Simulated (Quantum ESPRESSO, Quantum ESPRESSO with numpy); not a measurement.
# GeBr2 (invented, CdI2 type): polar coupling, polarons and model mobilities, part 2 of 2

Wanted: Fröhlich constants, polaron energies and a first estimate of mobilities in GeBr2 (invented, CdI2 type). The cell was relaxed beforehand at this level; its volume lies 1.1 % over that of the starting entry.

Quantum ESPRESSO 7.5; DFT LDA, scalar-relativistic, plane waves, PseudoDojo norm-conserving pseudopotentials.

So far. Step 5 (Linear response at Γ): The principal values of the ε∞ are 5.11, 7.29 and 7.29. Mean Born charge (rows field, columns displacement), before the sum rule: Ge1 3.47, Br2 -1.73 e. Step 6 (dynmat.x): The highest mode in this list at Γ, 201.1 cm⁻¹, has its largest share on Ge (69 % of the kinetic energy). The infrared spectrum is led by the line at 79 cm⁻¹ (E_u L_3' I), followed by 201 (A_2u L_2' I).

## Step 9: Polaron and mobility models

The masses and dielectric data now enter closed formulas: Feynman's polaron for polar coupling, and, with the potentials and the stiffness, relaxation times for acoustic, polar and impurity scattering.

This step: DFT LDA, scalar-relativistic, plane waves, PseudoDojo norm-conserving pseudopotentials (Quantum ESPRESSO with numpy post-processing).

Numbers from this step:

```
electron hydrogenic level : 4.26 meV, effective-mass donor or acceptor, conductivity mass and static constant
electron bohr radius      : 53.5 Å
hole hydrogenic level     : 15.9 meV, effective-mass donor or acceptor, conductivity mass and static constant
hole bohr radius          : 14.4 Å
Wannier exciton binding   : 77.7, 3.36 meV, with eps_inf and with eps_static
```

Parabolic valleys; elastic rates added, polar scattering with in-scattering (Rode's ladder). Electrons at 300 K, model:

```
n = N_ionised (cm^-3)  mobility (cm²/Vs)  |S| (uV/K)  conductivity (S/cm)  power factor (uW/cm K²)
              1.00e15               76.7         951               0.0123                   0.0111
              1.00e16               76.6         753                0.123                   0.0695
              1.00e17               76.2         555                 1.22                    0.376
              1.00e18               74.1         362                 11.9                     1.56
              1.00e19               74.2         187                  119                     4.17
              1.00e20                111          57                 1770                     5.83
```

Isotropic Froehlich model, one effective LO mode; binding, v, w, mass and radius near 0 K, while the mobility takes v and w at 300 K. Polarons, by row:

```
 carrier  Froehlich alpha  alpha hw (meV)  Feynman binding energy (meV)     v     w  model mass v²/w² (band masses)  radius (Å)  Hellwarth mobility at 300 K (cm²/Vs)
electron              1.7            43.5                          44.7  3.15  2.71                            1.35        38.3                                  52.1
    hole             3.91            99.7                           106  3.61  2.33                             2.4        10.4                                  3.78
```

300 K, model. The mobility, electron, mobility by carriers:

```
carriers (cm^-3)  mobility, electron, mobility (cm²/Vs)
          1.0e15                                   76.7
          1.0e16                                   76.6
          1.0e17                                   76.2
          1.0e18                                   74.1
          1.0e19                                   74.2
          1.0e20                                    111
```

Models at n = N_ionised = 1e16 cm^-3; no intervalley or optical deformation scattering. The electron mobility by temperature; values in cm²/Vs:

```
temperature (K)  Hellwarth polaron  acoustic  polar optical  impurity  total
            100                224     32400            811     99800    767
            150                107     17700            250     1.6e5    244
            200               74.8     11500            137     2.3e5    135
            300               52.1      6250           77.7     3.9e5   76.6
            400               42.9      4060           59.7     5.6e5   58.6
            500               37.7      2900           50.9     7.4e5   49.8
            700               31.6      1750           41.8     1.2e6   40.4
```

Models at n = N_ionised = 1e16 cm^-3; no intervalley or optical deformation scattering. Table of hole mobility, Hellwarth polaron by temperature:

```
temperature (K)  hole mobility, Hellwarth polaron (cm²/Vs)
            100                                       14.4
            150                                       6.94
            200                                       5.02
            300                                       3.78
            400                                        3.3
            500                                       3.04
            700                                       2.71
```

Formulas: α = (e²/4πε₀ħ)(1/ε∞ − 1/ε₀)√(m/2ħω) with the density-of-states mass of one valley; Feynman's variational v and w at temperature (Ōsaka), with Hellwarth's mobility on the conductivity mass; acoustic rate ∝ D² kT g(E)/C; Brooks–Herring impurities; elastic rates added at each energy, and the polar term solved with its in-scattering on Rode's ladder of energies E ± ħω; hydrogenic level 13.6 eV · m/ε₀² on the conductivity mass. The relaxation-time rows were computed again from the same inputs, since a first pass had left out the in-scattering and read low.

The models took:

| Property | Result |
| --- | --- |
| masses from | DFT LDA, scalar-relativistic, plane waves, PseudoDojo norm-conserving pseudopotentials  |
| coupling from | DFT LDA, scalar-relativistic, plane waves, PseudoDojo norm-conserving pseudopotentials  |
| ε∞ | 6.564  |
| ε static | 31.57  |
| LO energy | 25.53 meV, effective (Hellwarth-Biaggio B) |
| longitudinal modulus | 43.1 GPa |
| potential reference | deepest semicore band  |
| electron DOS mass | 0.374 m_e, one valley and band |
| electron conductivity mass | 0.312 m_e |
| electron valleys or bands | 1  |
| electron deformation potential | 2.43 eV (0.5 at least) |
| hole DOS mass | 1.96 m_e, one valley and band |
| hole conductivity mass | 1.16 m_e |
| hole valleys or bands | 1  |

## Step 10: Outcome

* electron polaron: α = 1.7, binding 44.7 meV, Hellwarth mobility (polar modes) 52.1 cm²/Vs at 300 K
* hole polaron: α = 3.91, binding 106 meV, Hellwarth mobility (polar modes) 3.78 cm²/Vs at 300 K
* electron mobility, model, 300 K, 1e17 cm⁻³: 76.2 cm²/Vs
* electron hydrogenic level: 4.26 meV, effective-mass donor or acceptor, conductivity mass and static constant
* electron bohr radius: 53.5 Å
* hole hydrogenic level: 15.9 meV, effective-mass donor or acceptor, conductivity mass and static constant
* hole bohr radius: 14.4 Å
* Wannier exciton binding: 77.7, 3.36 meV, with eps_inf and with eps_static

**Reading.** The relaxation-time mobilities include in-scattering, computed again from the inputs after a first pass without it. Both carriers couple with intermediate strength, and form large polarons of raised mass. No relaxation-time mobility is given for the hole: its polar coupling is too strong for a scattering picture. The continuum model cannot tell whether a carrier traps itself on a few atoms, as holes do in many halides and oxides. Two models stand side by side: the polaron model dresses the carrier and counts polar modes alone, while the relaxation-time model keeps the bare mass and adds acoustic and impurity scattering, so their mobilities need not agree. Hellwarth's formula also reads low where kT is well under the phonon energy, by about 3kT/2ħω. For electrons at 300 K and 1e16 cm⁻³ the polar optical scattering limits the model's mobility. The pressure coefficient in the table follows from the strain along each axis, since pressure strains this cell unevenly. The masses differ strongly by direction, which one averaged mobility hides. These are closed-form models on parabolic, isotropic bands, good for trends. They leave out intervalley, optical deformation and piezoelectric scattering, so where polar coupling is weak the mobilities can be several times too high, for holes up to ten times. Semilocal functionals usually give gaps that are too small, and light masses that are too light along with them. Spin–orbit coupling is left out, which can shift and split bands of the heavier elements. The structure was built on a prototype and is not known to exist; its stability against other structures was not tested. Below cubic symmetry pressure strains the axes unequally, so the pressure coefficient is built from the potentials along the axes and differs from −a/B.

Measured cost of this study's runs, whether or not they are used above (LDA, GeBr2, 3 atoms, cutoff 78 Ry), on shared hosts:

| program | run | k-mesh | hardware | runs | wall time |
| --- | --- | --- | --- | --- | --- |
| Quantum ESPRESSO's pw.x | SCF | 9×9×4 | 4 MPI ranks of Arm Neoverse V2 | 1 | 24 s |
| Quantum ESPRESSO's pw.x | bands at fixed density | – | 4 MPI ranks of Arm Neoverse V2 | 1 | 80 s |
| Quantum ESPRESSO's ph.x | phonons by linear response | 9×9×4 | 4 MPI ranks of Arm Neoverse V2 | 1 | 11 min |
| Quantum ESPRESSO's dynmat.x | zone-centre modes, IR and Raman | 9×9×4 | 1 thread of Arm Neoverse V2 | 3 | 0.47 s each |

Each time is that of one step. Some steps read the files of earlier runs, which need not all be listed here.

[Launcher and loader lines and one remark on files are left out of these logs.]

[Logs are printed without paths, hosts, clocks, repeated set-up lines and the standing remarks that a program may print on its own settings, such as how far it seeks lower states.]

[Hosts, paths, dates, database ids (printed as entryN), source tags and the programs' standing remarks are cut or masked in the printed files.]
